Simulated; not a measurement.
# The stack of honeycomb ZnO under 2H-WSSe, shifted by two thirds of the diagonal between two gates, part 3 of 3

How do the bands of the stack of honeycomb ZnO under 2H-WSSe, shifted by two thirds of the diagonal follow a displacement field between two gates?

Plane-wave DFT, PBE-D3(BJ), built-in PAW.

So far, gap along the path (eV): step 3 (gated layer, displacement field 0, start network) 1.67; step 4 (displacement field 0.543 V/nm) 1.71; step 5 (displacement field 1.09 V/nm) 1.73; step 6 (displacement field 2.17 V/nm) 1.73.

### 7. Gated layer, displacement field 4.34 V/nm

Input file input.yaml:

```yaml
crystal:
  lattice:
    - [3.2447210384, 0.0, 0.0]
    - [-1.6223605192, 2.8100108474, 0.0]
    - [0.0, 0.0, 42.8839503465]
  atoms:
    - { symbol: O, position: [0.6666666667, 0.3333333333, 0.426733075] }
    - { symbol: Zn, position: [0.3333333333, 0.6666666667, 0.4276191702] }
    - { symbol: Se, position: [0.0, 0.0, 0.4976461882] }
    - { symbol: W, position: [0.6666666667, 0.3333333333, 0.5374882473] }
    - { symbol: S, position: [0.0, 0.0, 0.573266925] }
  periodic: [true, true, false]
  symmetry: { detect: true }
kpoints:
  mp_grid: { grid: [54, 54, 1] }
  band_path:
    path: [[0, 0, 0], [0.5, 0, 0], [0.33333333, 0.33333333, 0], [0, 0, 0]]
    npoints: 16
hamiltonian:
  xc: pbe
  dispersion: d3bj
scf:
  occupations: { method: fermi_dirac, width: 0.05 }
  convergence: { dr2_threshold: 1.0e-10 }
output:
  forces: true
  eigenvalues: true
  dos: { projected: true, e_range: [-3, 3], de: 0.01 }
  write_potential: true
  write_density: true
  volumetric_format: npy
  elf: true
external_charges:
  - { charge: 0, barrier: 10, axis: 3, height: 28.084, sigma: 0.25 }
  - { charge: -0.021882, axis: 3, height: 29.584, sigma: 0.5 }
  - { charge: 0, barrier: 10, axis: 3, height: 14.8, sigma: 0.25 }
  - { charge: 0.021882, axis: 3, height: 13.3, sigma: 0.5 }
```

Run with:

```sh
$ dft run input.yaml --threads 4 --pin off --max-ram 12288MiB --backend cpu --events-out ev --progress --plain --runs-dir out
```

Numbers of over 12 decimals in the logs are rounded to 6 here.

Output:

```text
[...]
Crystal: 5 atoms, lattice volume = 391.003 Å³
Basis set: ecut = 420 eV, 7787 PW (Γ), exchange–correlation on 48×48×576 points (8 copies of the dense FFT grid, shifted against one another)
Bands: 33, of which v1, the nominal top of the filled ones, is band 27 counted from 1 (26 counted from 0)
Symmetry: 6 space group operations
[...]
k-points: 271 of 2916 (time reversal used)
[...]
--- Band table (eV; the first three rows and the last of 271) ---
  k-point 0: bands = [... 23 lower, -6.6479, -5.6655, -5.6655, -5.4020, -3.4911, -2.4247, -2.4247, -2.2211, ... 2 higher]
  k-point 1: bands = [... 23 lower, -6.6442, -5.6884, -5.6719, -5.3992, -3.4760, -2.4334, -2.4153, -2.2392, ... 2 higher]
  k-point 2: bands = [... 23 lower, -6.6355, -5.7509, -5.6907, -5.3953, -3.4332, -2.4580, -2.3884, -2.2893, ... 2 higher]
  k-point 270: bands = [... 23 lower, -8.6142, -7.6475, -6.5167, -5.3827, -3.6477, -2.4129, -1.6074, -0.1558, ... 2 higher]
[key lines of the parts left out:]
SCF converged after 16 iterations
Free energy (F): -20645.730620 eV
Fermi energy:    -4.494200 eV
```

Run time: 3 min. Hardware: 4 threads of Arm Neoverse V1, shared host; peak memory 2.6 GiB.

Running mean over a fixed 2.5 Å (it still follows the layers) of the planar mean; beyond a gate it holds the 10 eV model barrier. Table of electron's electrostatic potential energy less the Fermi level by z:

```tsv
z (Å)	electron's electrostatic potential energy less the Fermi level (eV)
4	12.3
5	12.3
6	12.3
7	12.3
8	12.3
9	12.3
10	12.3
11	12.3
12	12.3
13	12.4
14	10.8
15	7.25
16	3.81
17	-0.223
18	-4.60
19	-4.19
20	-0.832
21	-3.18
22	-9.21
23	-11.1
24	-10.2
25	-2.93
26	2.41
27	6.27
28	10.6
29	14.9
30	16.6
31	16.7
32	16.7
33	16.7
34	16.7
35	16.7
36	16.7
37	16.7
38	16.7
39	16.7
```

The gap, the smaller of path and mesh, is 1.735 eV.

### 8. The series together

This step: plane-wave DFT, PBE-D3(BJ), built-in PAW; response to a displacement field between two gates.

The potential behind each gate is read from every run and counted from the uncharged case.

Numbers from this step:

```yaml
electrostatic_distance_between_the_gates: 8.792 Å
geometric_distance_between_the_gates: 16.28 Å
```

Electron's potential behind the upper gate less behind the lower, less the value without field. Table of step of the electron's potential energy between the gates by displacement field D/eps0:

```tsv
displacement field D/eps0 (V/nm)	step of the electron's potential energy between the gates (eV)
0.00	0
0.54	0.477
1.09	0.955
2.17	1.91
4.34	3.82
```

The smaller of the gaps on the path and on the k-mesh, counted as 0 under 0.03 eV. Gap against displacement field D/eps0:

```tsv
displacement field D/eps0 (V/nm)	gap (eV)
0.00	1.67
0.54	1.71
1.09	1.73
2.17	1.73
4.34	1.74
```

By hand: 4.34 V/nm over the 16.28 Å between the sheets would give 7.07 V in vacuum; the run has 3.82 V, as over 8.79 Å.

### 9. A changed input

This step: plane-wave DFT, PBE-D3(BJ), built-in PAW.

A run with a changed input: it repeats the earlier run at 0.543 V/nm with basis.ecutwfc to 300 eV and scf.n_extra_bands to 32.

input.yaml, the sections that differ from step 7:

```yaml
scf:
  occupations: { method: fermi_dirac, width: 0.05 }
  convergence: { dr2_threshold: 1.0e-10 }
  n_extra_bands: 32
output:
  forces: true
  eigenvalues: true
  write_potential: true
  write_density: true
  volumetric_format: npy
external_charges:
  - { charge: 0, barrier: 10, axis: 3, height: 28.084, sigma: 0.25 }
  - { charge: -0.002735, axis: 3, height: 29.584, sigma: 0.5 }
  - { charge: 0, barrier: 10, axis: 3, height: 14.8, sigma: 0.25 }
  - { charge: 0.002735, axis: 3, height: 13.3, sigma: 0.5 }
basis:
  ecutwfc: "300 eV"
# crystal, kpoints, hamiltonian: as in step 7
```

Output:

```text
Warning: basis.ecutwfc = 300 eV is below the records' recommended 420 eV, and the density's cutoff is lower with it unless basis.ecutrho_ratio is high enough to keep the records' density cutoff: compare with a run at a higher cutoff
[...]
Crystal: 5 atoms, lattice volume = 391.003 Å³
Basis set: ecut = 300 eV, 4639 PW (Γ), exchange–correlation on 40×40×486 points (8 copies of the dense FFT grid, shifted against one another)
Bands: 59, of which v1, the nominal top of the filled ones, is band 27 counted from 1 (26 counted from 0)
Symmetry: 6 space group operations
[...]
k-points: 271 of 2916 (time reversal used)
[...]
SCF iter   1: F=—  HF=-20647.440935 eV  |F-HF|=—  |Δ(HF+E_count)|=         —  Δρ=4.12e-2  dr2=8.07e0  ethr=3.10e-3  ⟨swp⟩=15.0  Hψ=148994  notcnv=0  defer=4669
[...]
SCF iter  17: F=-20645.164760 eV  HF=-20645.164760 eV  |F-HF|=1.93e-10  |Δ(HF+E_count)|=  6.33e-10  Δρ=4.87e-8  dr2=6.10e-12  ethr=1.00e-12  ⟨swp⟩=13.2  Hψ=80234  notcnv=0
SCF 1 converged in 17 iterations: F = -20645.164760 eV  dr2 = 6.10e-12
[...]
SCF converged after 17 iterations
Free energy (F): -20645.164760 eV
[...]
Internal energy: -20645.164760 eV  (E = F + TS)
E sigma→0 (E₀):  -20645.164760 eV
Fermi energy:    -4.619708 eV
[...]
--- Forces (eV/Å), atoms and charges each counted from 1 ---
  atom   1  O      0.00000000     0.00000000    -0.01067362
  atom   2  Zn     0.00000000     0.00000000     0.01713004
  atom   3  Se     0.00000000     0.00000000    -0.01107318
  atom   4  W      0.00000000     0.00000000    -0.01015231
  atom   5  S     -0.00000000    -0.00000000     0.01518018
  external charge   1     0.00000000     0.00000000     0.00417052
  external charge   2     0.00000000     0.00000000    -0.00007734
  external charge   3     0.00000000     0.00000000    -0.00457584
  external charge   4     0.00000000     0.00000000     0.00006977
  max |Σ_I F_I| component, the external charges' with the atoms': 1.78e-6 eV/Å
--- Band table (eV; the first three rows and the last of 271) ---
  k-point 0: bands = [... 23 lower, -6.7808, -5.5539, -5.5443, -5.5443, -3.2941, -2.5721, -2.5721, -2.3479, ... 28 higher]
  k-point 1: bands = [... 23 lower, -6.7733, -5.5895, -5.5492, -5.5269, -3.2797, -2.5802, -2.5630, -2.3643, ... 28 higher]
  k-point 2: bands = [... 23 lower, -6.7558, -5.6564, -5.5680, -5.5226, -3.2406, -2.6039, -2.5382, -2.4096, ... 28 higher]
  k-point 270: bands = [... 23 lower, -8.7553, -7.7859, -6.3382, -5.5155, -3.7837, -2.5265, -1.7392, -0.2927, ... 28 higher]
```

Run time: 3.4 min. Hardware: 4 threads; peak memory 2.9 GiB.

```tsv
quantity	this run	earlier run	difference
gap along the path (eV)	1.732	1.711	0.020
smallest direct gap along the path (eV)	1.732	1.731	9.9e-4
potential beyond the upper barrier and gate, less the barrier, from the Fermi level (eV)	5.125	5.108	0.017
```

What moves beyond 0.01 in its unit (for the dipole 0.5 % and 5e-5 e·Å): gap along the path (+0.0205 eV) and potential beyond the upper barrier and gate, less the barrier, from the Fermi level (+0.017 eV).

The change shows in the results, which are not taken further.

### 10. The same run with other settings: basis.ecutwfc = "450 eV" and basis.xc_grid = 1

Another changed input: it repeats the earlier run at 0.543 V/nm with basis.ecutwfc to 450 eV and basis.xc_grid to 1.

Edit input.yaml of step 9 so:

```diff
@@ -24,3 +24,2 @@
   convergence: { dr2_threshold: 1.0e-10 }
-  n_extra_bands: 32
 output:
@@ -37,2 +36,3 @@
 basis:
-  ecutwfc: "300 eV"
+  ecutwfc: "450 eV"
+  xc_grid: 1
```

Output:

```text
[...]
Crystal: 5 atoms, lattice volume = 391.003 Å³
Basis set: ecut = 450 eV, 8561 PW (Γ)
Bands: 33, of which v1, the nominal top of the filled ones, is band 27 counted from 1 (26 counted from 0)
Symmetry: 6 space group operations
[...]
k-points: 271 of 2916 (time reversal used)
[...]
SCF iter   1: F=—  HF=-20648.196357 eV  |F-HF|=—  |Δ(HF+E_count)|=         —  Δρ=4.34e-2  dr2=8.60e0  ethr=3.10e-3  ⟨swp⟩=19.5  Hψ=81138  notcnv=0
[...]
SCF iter  16: F=-20645.786629 eV  HF=-20645.786629 eV  |F-HF|=1.09e-10  |Δ(HF+E_count)|=  2.91e-11  Δρ=1.36e-7  dr2=4.93e-11  ethr=1.00e-12  ⟨swp⟩=26.2  Hψ=85887  notcnv=0
SCF 1 converged in 16 iterations: F = -20645.786629 eV  dr2 = 4.93e-11
  Residual-converged pass: ⟨swp⟩=1.0  Hψ=10043  notcnv=0  max |occ|·‖R‖ = 7.1e-9 eV (tolerance 1.0e-8 eV)  dr2=4.93e-11  dr2_onsite=1.89e-11  max |Δocc| = 8.1e-17
[...]
SCF converged after 16 iterations
Free energy (F): -20645.786629 eV
[...]
Internal energy: -20645.786629 eV  (E = F + TS)
E sigma→0 (E₀):  -20645.786629 eV
Fermi energy:    -4.598414 eV
[...]
--- Forces (eV/Å), atoms and charges each counted from 1 ---
  atom   1  O      0.00000000     0.00000000    -0.01891046
  atom   2  Zn     0.00000000     0.00000000     0.02278021
  atom   3  Se     0.00000000     0.00000000     0.00601774
  atom   4  W      0.00000000     0.00000000    -0.00453832
  atom   5  S      0.00000000    -0.00000000    -0.00118599
  external charge   1     0.00000000     0.00000000     0.00411630
  external charge   2     0.00000000     0.00000000    -0.00007429
  external charge   3     0.00000000     0.00000000    -0.00427539
  external charge   4     0.00000000     0.00000000     0.00007415
  max |Σ_I F_I| component, the external charges' with the atoms': 4.00e-3 eV/Å
--- Band table (eV; the first three rows and the last of 271) ---
  k-point 0: bands = [... 23 lower, -6.7668, -5.5402, -5.4819, -5.4819, -3.2689, -2.5596, -2.5596, -2.3340, ... 2 higher]
  k-point 1: bands = [... 23 lower, -6.7598, -5.5583, -5.4883, -5.4847, -3.2546, -2.5680, -2.5506, -2.3506, ... 2 higher]
  k-point 2: bands = [... 23 lower, -6.7426, -5.6113, -5.5071, -5.4927, -3.2154, -2.5916, -2.5257, -2.3956, ... 2 higher]
  k-point 270: bands = [... 23 lower, -8.7416, -7.7722, -6.3313, -5.5009, -3.7701, -2.5210, -1.7264, -0.2772, ... 2 higher]
```

Run time: 3.3 min. Hardware: 4 threads; peak memory 2.8 GiB; 13 min of CPU time.

Numbers from this step:

```yaml
gap_along_the_path: 1.712 eV
smallest_direct_gap_along_the_path: 1.731 eV
gap_the_smaller_of_path_and_mesh: 1.712 eV
potential_beyond_the_upper_barrier_and_gate_less_the_barrier_from_the_fermi_level: 5.108 eV
```

The electronic bands at the labelled points (eV, zero at the Fermi level of the run, which the smearing sets inside the gap):

```tsv
point	band 24	band 25	band 26	band 27	band 28	band 29	band 30	band 31
Γ	-2.17	-0.94	-0.88	-0.88	1.33	2.04	2.04	2.26
halfway	-2.52	-2.22	-1.82	-1.68	1.17	1.62	2.18	3.15
M	-2.85	-1.95	-1.91	-1.78	1.76	2.05	2.93	3.68
halfway	-3.47	-2.99	-1.85	-1.26	1.45	2.29	2.70	3.55
K	-4.14	-3.17	-1.73	-0.90	0.83	2.08	2.87	4.32
halfway	-2.64	-2.33	-2.09	-1.59	0.93	1.71	2.02	3.45
Γ	-2.17	-0.94	-0.88	-0.88	1.33	2.04	2.04	2.26
```

```tsv
quantity	this run	earlier run	difference
gap along the path (eV)	1.712	1.711	5.7e-4
smallest direct gap along the path (eV)	1.731	1.731	-4.0e-6
potential beyond the upper barrier and gate, less the barrier, from the Fermi level (eV)	5.108	5.108	6.5e-4
```

Nothing in the table moves by 0.01 in its unit.

### 11. What came out

| Item | Value |
| --- | --- |
| gap with uncharged gates | 1.67 eV |
| electrostatic distance between the gates | 8.79 Å |
| geometric distance between the gates | 16.3 Å |
| gap at 4.34 V/nm | 1.74 eV |

**Reading.** The gap goes from 1.67 to 1.74 eV at 4.3 V/nm. The layers screen the field: the voltage is that of a vacuum gap 7.5 Å narrower than the real distance. The gates are charged sheets behind model barriers, not atoms. Gaps are the smaller of those on the path and on the mesh; band edges between these points would make them smaller still. Spin-orbit coupling is left out, which matters for the bands of elements this heavy.

[Logs are printed without paths, hosts, clocks, repeated set-up lines and the standing remarks that a program may print on its own settings, such as how far it seeks lower states.]

[Hosts, paths, dates, database ids (printed as entryN), source tags and the programs' standing remarks are cut or masked in the printed files.]

[Maps of the electrostatic potential energy from the program leave out the sawtooth potential of an applied field or a dipole correction, so their vacuum need not be flat; planar profiles and work functions include it.]
